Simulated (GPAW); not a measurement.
# S K ELNES/XANES of S on a P site in BP monolayer from DFT

What would an atomic-resolution core-loss or X-ray measurement see at and around this defect? System: S on a P site in BP monolayer.

Method: X-ray absorption from dipole matrix elements to empty bands, plane-wave PAW PBE, in GPAW 26.7.0.

**1. Set-up**

The cell holds 14 atoms: 7 B, 1 S and 6 P. Cell: a = 8.493 Å, b = 8.493 Å, c = 10.400 Å, α = 90.0°, β = 90.0°, γ = 120.0°. It derives from BP. S on a P site, neutral, in a 14-site supercell of BP monolayer. Vacuum lies along c.

**2. Relaxation**

Bond lengths around the absorber set the edge shape, so the atoms are relaxed before any spectrum.

File relax.py:

```python
import numpy as np
from ase import Atoms
from ase.parallel import parprint, paropen
from gpaw import GPAW, PW, FermiDirac, Mixer, MixerDif, setup_paths
from ase.optimize import BFGS

atoms = Atoms('B7SP6',
    cell=[[-8.025, 2.77994155, 0],
     [1.605, -8.33982464, 0],
     [0, 0, 10.4]],
    scaled_positions=[[0, 0, 0.5],
     [0.4285714, 0.1428571, 0.5],
     [0.8571429, 0.2857143, 0.5],
     [0.2857143, 0.4285714, 0.5],
     [0.7142857, 0.5714286, 0.5],
     [0.1428571, 0.7142857, 0.5],
     [0.5714286, 0.8571429, 0.5],
     [0.7619048, 0.8095238, 0.5],
     [0.1904762, 0.952381, 0.5],
     [0.6190476, 0.0952381, 0.5],
     [0.047619, 0.2380952, 0.5],
     [0.4761905, 0.3809524, 0.5],
     [0.9047619, 0.5238095, 0.5],
     [0.3333333, 0.6666667, 0.5]],
    magmoms=[0.0, 0.0, 0.0, 0.0, 0.0, 0.0, 0.0, 0.5, 0.0, 0.0, 0.0, 0.0, 0.0, 0.0],
    pbc=True)
atoms.calc = GPAW(legacy_gpaw=True, mode=PW(400, force_complex_dtype=True), xc='PBE', setups={},
    kpts={'size': (2, 2, 1), 'gamma': True}, occupations=FermiDirac(0.08),
    charge=0, mixer=MixerDif(0.05, 8, 50), maxiter=150,
    convergence={'density': 0.0001, 'eigenstates': 1e-6}, txt='relax.txt')
steps = []
opt = BFGS(atoms, logfile='-')
opt.attach(lambda: steps.append([atoms.get_potential_energy(), float(np.linalg.norm(atoms.get_forces(), axis=1).max())]))
done = opt.run(fmax=0.06, steps=35)
out = dict(done=bool(done), steps=steps, frac=atoms.get_scaled_positions().tolist())
import json
with paropen('out.json', 'w') as f:
    json.dump(out, f)
```

Started as:

```console
> OMP_NUM_THREADS=1 mpirun -n 4 gpaw python relax.py
```

Numbers of over 12 decimals in the logs are rounded to 6 here.

The program printed:

```text
Input parameters:
  convergence: {density: 0.0001,
                eigenstates: 1e-06}
  kpts: {gamma: True,
         size: (2, 2, 1)}
  maxiter: 150
  mixer: {backend: pulay,
          beta: 0.05,
          method: difference,
          nmaxold: 8,
          weight: 50}
  mode: {ecut: 400.0,
         force_complex_dtype: True,
         name: pw}
  occupations: {fixmagmom: False,
                name: fermi-dirac,
[...]
Forces in eV/Ang:
[...]
12 P    -0.00830   -0.00923    0.00000
 13 P    -0.00393    0.01186    0.00000
Step     Time          Energy          fmax
BFGS:    0 22:54:57      -82.407615        0.305554
BFGS:    1 22:55:14      -82.413270        0.145969
BFGS:    2 22:55:30      -82.415843        0.083520
BFGS:    3 22:55:44      -82.416759        0.073779
BFGS:    4 22:56:00      -82.417806        0.067630
BFGS:    5 22:56:19      -82.418446        0.039168
[key lines of the parts left out:]
Converged after 9 iterations.
Dipole moment: (5.204351, -6.724540, 0.000000) |e|*Ang
Free energy:    -82.418446
Fermi level: -0.63276
```

Run time: 2 min. Hardware: 4 MPI ranks of Arm Neoverse V1, shared host; peak memory 0.43 GiB.

In 5 steps the energy fell by 15 meV (energies extrapolated to zero smearing) and the largest force to 0.039 eV/Å. Atom 4 (B; the text counts from 1, the script from 0) is among those that moved most, by 0.02 Å.

**3. The field without a hole**

The ground state comes first: it tells whether the system has a gap, which decides how the excited electron is treated.

File scf.py:

```python
import numpy as np
from ase import Atoms
from ase.parallel import parprint, paropen
from gpaw import GPAW, PW, FermiDirac, Mixer, MixerDif, setup_paths
from gpaw.test import gen
setup_paths.insert(0, '.')
gen('S', name='nch1s', xcname='PBE', corehole=(1, 0, 0), write_xml=True)
from gpaw.mpi import world
world.barrier()

atoms = Atoms('B7SP6',
    cell=[[-8.025, 2.77994155, 0],
     [1.605, -8.33982464, 0],
     [0, 0, 10.4]],
    scaled_positions=[[0.9990924, 0.0002505, 0.5],
     [0.4285714, 0.142857, 0.5],
     [0.8560547, 0.2869499, 0.5],
     [0.2844782, 0.4262473, 0.5],
     [0.7154436, 0.5723359, 0.5],
     [0.145181, 0.7153736, 0.5],
     [0.5711778, 0.8559848, 0.5],
     [0.7619049, 0.8095238, 0.5],
     [0.1888024, 0.9523945, 0.5],
     [0.6190338, 0.0935507, 0.5],
     [0.0466035, 0.2381112, 0.5],
     [0.4778779, 0.3826256, 0.5],
     [0.9057935, 0.5248247, 0.5],
     [0.3333165, 0.6656346, 0.5]],
    magmoms=[0.0, 0.0, 0.0, 0.0, 0.0, 0.0, 0.0, 0.5, 0.0, 0.0, 0.0, 0.0, 0.0, 0.0],
    pbc=True)
atoms.calc = calc = GPAW(legacy_gpaw=True, mode=PW(400, force_complex_dtype=True), xc='PBE', setups={7: 'nch1s'},
    kpts={'size': (4, 4, 1), 'gamma': True}, occupations=FermiDirac(0.05),
    charge=0, mixer=MixerDif(0.05, 8, 50), maxiter=150,
    convergence={'density': 0.0001, 'eigenstates': 1e-6}, txt='scf.txt')
energy = atoms.get_potential_energy() + calc.get_reference_energy()
ef = calc.get_fermi_level()
out = dict(energy=energy, fermi=ef, forces=atoms.get_forces().tolist(), magmoms=atoms.get_magnetic_moments().tolist())
parprint(f'all-electron energy {energy:.4f} eV, Fermi level {ef:.4f} eV')
ev = np.array([[calc.get_eigenvalues(k, s) for k in range(len(calc.get_ibz_k_points()))] for s in range(calc.get_number_of_spins())])
out['homo'], out['lumo'], out['counts'] = ev[ev < ef].max(), ev[ev > ef].min(), sorted(set((ev < ef).sum((0, 2)).tolist()))
out['filled'] = (ev[:, 0] < ef).sum(1).tolist()
import json
with paropen('out.json', 'w') as f:
    json.dump(out, f)
```

Started as:

```console
> OMP_NUM_THREADS=1 mpirun -n 4 gpaw python scf.py
```

The program printed:

```text
Input parameters:
  convergence: {density: 0.0001,
                eigenstates: 1e-06}
  kpts: {gamma: True,
         size: (4, 4, 1)}
  maxiter: 150
  mixer: {backend: pulay,
          beta: 0.05,
          method: difference,
          nmaxold: 8,
          weight: 50}
  mode: {ecut: 400.0,
         force_complex_dtype: True,
         name: pw}
  occupations: {fixmagmom: False,
                name: fermi-dirac,
                width: 0.05}
  setups: {7: nch1s}
  xc: PBE

Initialize ...

[... PAW data sets ...]

Reference energy: -71361.529122  # eV

Spin-polarized calculation.
Initial magnetic moment: 0.500000

[... convergence settings ...]
Symmetries present (total): 2
  [... symmetry matrices ...]

16 k-points: 4 x 4 x 1 Monkhorst-Pack grid + [1/8,1/8,0.000000]
10 k-points in the irreducible part of the Brillouin zone
       k-points in crystal coordinates                weights
   0:     0.00000000    0.00000000    0.00000000          1/16
   1:     0.00000000    0.25000000    0.00000000          2/16
   2:     0.00000000    0.50000000    0.00000000          1/16
   3:     0.25000000   -0.25000000    0.00000000          2/16
   4:     0.25000000    0.00000000    0.00000000          2/16
   5:     0.25000000    0.25000000    0.00000000          2/16
   6:     0.25000000    0.50000000    0.00000000          2/16
   7:     0.50000000    0.00000000    0.00000000          1/16
   8:     0.50000000    0.25000000    0.00000000          2/16
   9:     0.50000000    0.50000000    0.00000000          1/16

Wave functions: Plane wave expansion
  Cutoff energy: 400.000 eV
  Number of coefficients (min, max): 11775, 11818
  Pulay-stress correction: 0.000000 eV/Ang^3 (de/decut=0.000000)
  Using FFTW library
  Wavefunction extrapolation:
    Improved wavefunction reuse through dual PAW basis

Occupation numbers: Fermi-Dirac:
  width: 0.0500  # eV

Eigensolver
   Davidson(niter=2)

Densities:
  Coarse grid: 40*40*48 grid
  Fine grid: 80*80*96 grid
  Total Charge: 0.000000

Density mixing:
  Method: difference
  Backend: pulay
  Linear mixing parameter: 0.05
  old densities: 8
  Width of damping distribution: 1.1
  Damping of long wavelength oscillations: 50

[... Hamiltonian set-up ...]
Number of atoms: 14
Number of atomic orbitals: 56
Number of bands in calculation: 39
Number of valence electrons: 57
Bands to converge: occupied

... initialized

Initializing position-dependent things.

Density initialized from atomic densities
Creating initial wave functions:
  39 bands from LCAO basis set

              B
                     P
                B       B
               P  B    P  B    P
                 S       P
                    B       B
                           P

Atomic positions and initial magnetic moments

Positions:
   0 B     -8.017314    2.775329    5.200000    ( 0.0000,  0.0000,  0.0000)
   1 B     -3.210000    0.000001    5.200000    ( 0.0000,  0.0000,  0.0000)
   2 B     -6.409284   -0.013330    5.200000    ( 0.0000,  0.0000,  0.0000)
   3 B     -1.598811   -2.763995    5.200000    ( 0.0000,  0.0000,  0.0000)
   4 B     -4.822836   -2.784290    5.200000    ( 0.0000,  0.0000,  0.0000)
   5 B     -0.016903   -5.562496    5.200000    ( 0.0000,  0.0000,  0.0000)
   6 B     -3.209846   -5.550922    5.200000    ( 0.0000,  0.0000,  0.0000)
[...]
11 P     -3.220856   -1.862558    5.200000    ( 0.0000,  0.0000,  0.0000)
  12 P     -6.426649   -1.858893    5.200000    ( 0.0000,  0.0000,  0.0000)
  13 P     -1.606521   -4.624675    5.200000    ( 0.0000,  0.0000,  0.0000)

Unit cell:
           periodic     x           y           z      points  spacing
  1. axis:    yes   -8.025000    2.779942    0.000000    40     0.1839
  2. axis:    yes    1.605000   -8.339825    0.000000    40     0.1839
  3. axis:    yes    0.000000    0.000000   10.400000    48     0.2167

  Lengths:   8.492862   8.492862  10.400000
  Angles:   90.000000  90.000000 120.000000

Effective grid spacing dv^(1/3) = 0.2038

iter:   1   -86.267268                   +0.5014
iter:   2   -86.104926   -0.65  -0.78    +0.1821
iter:   3   -83.647697   -1.25  -0.79    +0.0019
iter:   4   -82.844192   -1.59  -0.97    +0.0009
iter:   5   -82.532904   -1.75  -1.14    +0.0008
iter:   6   -82.552707   -2.13  -1.48    +0.0013
iter:   7   -82.558740c  -2.53  -1.61    +0.0011
iter:   8   -82.524037   -3.07  -1.73    +0.0007
iter:   9   -82.497335   -3.44  -1.83    +0.0004
iter:  10   -82.483385   -3.29  -2.04    +0.0002
iter:  11   -82.483521c  -4.28  -2.92    +0.0000
iter:  12   -82.483364c  -4.96  -2.99    +0.0000
iter:  13   -82.483507c  -4.87  -3.01    +0.0000
iter:  14   -82.483350c  -5.62  -3.19    -0.0000
iter:  15   -82.483341c  -6.35c -3.94    -0.0000
iter:  16   -82.483344c  -7.17c -4.04c   +0.0000

Converged after 16 iterations.

Dipole moment: (5.206484, -6.731356, 0.000000) |e|*Ang

Total magnetic moment: (0.000000, 0.000000, 0.000000)
Local magnetic moments:
   0 B  ( 0.000000,  0.000000,  0.000000)
   1 B  ( 0.000000,  0.000000, -0.000000)
   2 B  ( 0.000000,  0.000000, -0.000000)
   3 B  ( 0.000000,  0.000000, -0.000000)
   4 B  ( 0.000000,  0.000000,  0.000000)
   5 B  ( 0.000000,  0.000000, -0.000000)
   6 B  ( 0.000000,  0.000000,  0.000000)
   7 S  ( 0.000000,  0.000000,  0.000000)
   8 P  ( 0.000000,  0.000000, -0.000000)
   9 P  ( 0.000000,  0.000000, -0.000000)
  10 P  ( 0.000000,  0.000000, -0.000000)
  11 P  ( 0.000000,  0.000000, -0.000000)
  12 P  ( 0.000000,  0.000000, -0.000000)
  13 P  ( 0.000000,  0.000000, -0.000000)

Energy contributions relative to reference atoms: (reference = -71361.529122)

Kinetic:        +85.056214
Potential:      -79.153473
External:        +0.000000
XC:             -88.255924
Entropy (-ST):   -0.027308
Local:           -0.116507
SIC:             +0.000000
--------------------------
Free energy:    -82.496998
Extrapolated:   -82.483344

Spin contamination: 0.000001 electrons
Showing only first 2 kpts
                      Up                     Down
 Kpt  Band  Eigenvalues  Occupancy  Eigenvalues  Occupancy
  0    26     -3.66856    1.00000     -3.66856    1.00000
  0    27     -3.66076    1.00000     -3.66076    1.00000
  0    28      0.29845    0.00000      0.29845    0.00000
  0    29      1.00376    0.00000      1.00376    0.00000

  1    26     -3.15328    1.00000     -3.15328    1.00000
  1    27     -2.79684    1.00000     -2.79684    1.00000
  1    28     -0.40424    0.01400     -0.40424    0.01400
  1    29      0.06696    0.00000      0.06696    0.00000

Fermi level: -0.61695

No gap
No difference between direct/indirect transitions

Forces in eV/Ang:
  0 B     0.03032    0.03736    0.00000
  1 B    -0.00007    0.00011    0.00000
  2 B     0.01784    0.07630    0.00000
  3 B    -0.07511   -0.02268    0.00000
  4 B     0.01717   -0.04480    0.00000
  5 B     0.05727   -0.05363    0.00000
  6 B    -0.04743    0.00743    0.00000
[...]
11 P     0.05822    0.05807    0.00000
 12 P    -0.03798   -0.04328    0.00000
 13 P    -0.01849    0.05461    0.00000
Scalar-relativistic atomic PBE calculation for S (Sulfur, Z=16)
Core hole in 1s state (1s occupation: 2.0)
450 radial gridpoints.
|------------------------------------------------|
|------------------------------------------------|
[... the atom generator's iteration count ...]

Energy contributions:
-------------------------
Kinetic:     +400.475044
XC:           -25.464799
Potential:   -774.020431
-------------------------
Total:       -399.010186

state      eigenvalue         ekin         rmax
-----------------------------------------------
1s^2.0 :   -88.400017   122.217219        0.063
2s^2.0 :    -7.779192    18.562705        0.388
2p^6.0 :    -5.751522    17.633089        0.326
3s^2.0 :    -0.634076     2.729428        1.412
3p^4.0 :    -0.257545     1.914451        1.605
-----------------------------------------------
(units: Bohr and Hartree)

Generating PAW setup
Kinetic energy of the core from tauc = 388.45302198035
Cutoffs:
rc(s)=1.840
rc(p)=1.850
rc(d)=1.700
rc(vbar)=1.720
rc(comp)=1.430
rc(nct)=1.850

Kinetic energy of the core states: 387.358382
Charge: 0.0
Core electrons: 10.0
Valence electrons: 6.0
Pseudo-core charge: 0.058697
Shape function alpha=4.890
Pseudo-electron charge 6.443685
state    eigenvalue         norm
--------------------------------
3s(2) :    -0.634076     1.192540
*s    :     0.365924
3p(4) :    -0.257545     0.999977
*p    :     0.742455
*d    :     0.000000
--------------------------------

Diagonalizing with gridspacing h=0.050

state   all-electron     PAW
-------------------------------
3s:      -0.634076    -0.634693
3p:      -0.257545    -0.257957
*d:                    0.042231
*f:                    0.074234
-------------------------------
all-electron energy -71444.0125 eV, Fermi level -0.6170 eV
```

Elapsed: 69 s, on 4 MPI ranks; peak memory 0.33 GiB; 4.6 min of CPU time.

The mesh shows no gap, so the system is treated as a metal and the core electron is put at the Fermi level (neutral cell).

**4. Reference energy of the cell**

The photon energy needs a difference of total energies, so the cell and mesh of the coming hole run are first run without a hole.

scf.py, as its differences from that of step 3:

```diff
@@ -31,3 +31,3 @@
 atoms.calc = calc = GPAW(legacy_gpaw=True, mode=PW(400, force_complex_dtype=True), xc='PBE', setups={7: 'nch1s'},
-    kpts={'size': (4, 4, 1), 'gamma': True}, occupations=FermiDirac(0.05),
+    kpts={'size': (3, 3, 1), 'gamma': True}, occupations=FermiDirac(0.1),
     charge=0, mixer=MixerDif(0.05, 8, 50), maxiter=150,
```

The program printed:

```text
Input parameters:
  convergence: {density: 0.0001,
                eigenstates: 1e-06}
  kpts: {gamma: True,
         size: (3, 3, 1)}
  maxiter: 150
  mixer: {backend: pulay,
          beta: 0.05,
          method: difference,
          nmaxold: 8,
          weight: 50}
  mode: {ecut: 400.0,
         force_complex_dtype: True,
         name: pw}
  occupations: {fixmagmom: False,
                name: fermi-dirac,
[...]
3s(2) :    -0.634076     1.192540
*s    :     0.365924
3p(4) :    -0.257545     0.999977
*p    :     0.742455
*d    :     0.000000
--------------------------------

Diagonalizing with gridspacing h=0.050

state   all-electron     PAW
-------------------------------
3s:      -0.634076    -0.634693
3p:      -0.257545    -0.257957
*d:                    0.042231
*f:                    0.074234
-------------------------------
all-electron energy -71444.0583 eV, Fermi level -0.6488 eV
[key lines of the parts left out:]
Converged after 16 iterations.
Dipole moment: (5.210471, -6.741704, 0.000000) |e|*Ang
Free energy:    -82.583143
Fermi level: -0.64884
```

It took 46 s on 4 MPI ranks; peak memory 0.3 GiB.

Reference energy: -71444.058 eV with the cores included.

[end of part 1 of 3]

[Banner, clock and machine lines of the logs are left out without a mark of their own.]

[Logs are printed without paths, hosts, clocks, repeated set-up lines and the standing remarks that a program may print on its own settings, such as how far it seeks lower states.]

[Hosts, paths, dates, database ids (printed as entryN), source tags and the programs' standing remarks are cut or masked in the printed files.]

[Lists of maxima count a maximum above −3 eV only where it reaches 4 % of the highest in the window and stands out from its surroundings by 2 % of it (1.5 % where it reaches 55 %); shoulders and weaker maxima are passed over, and of the rest the first, up to two pre-edge ones and the few strongest are named.]
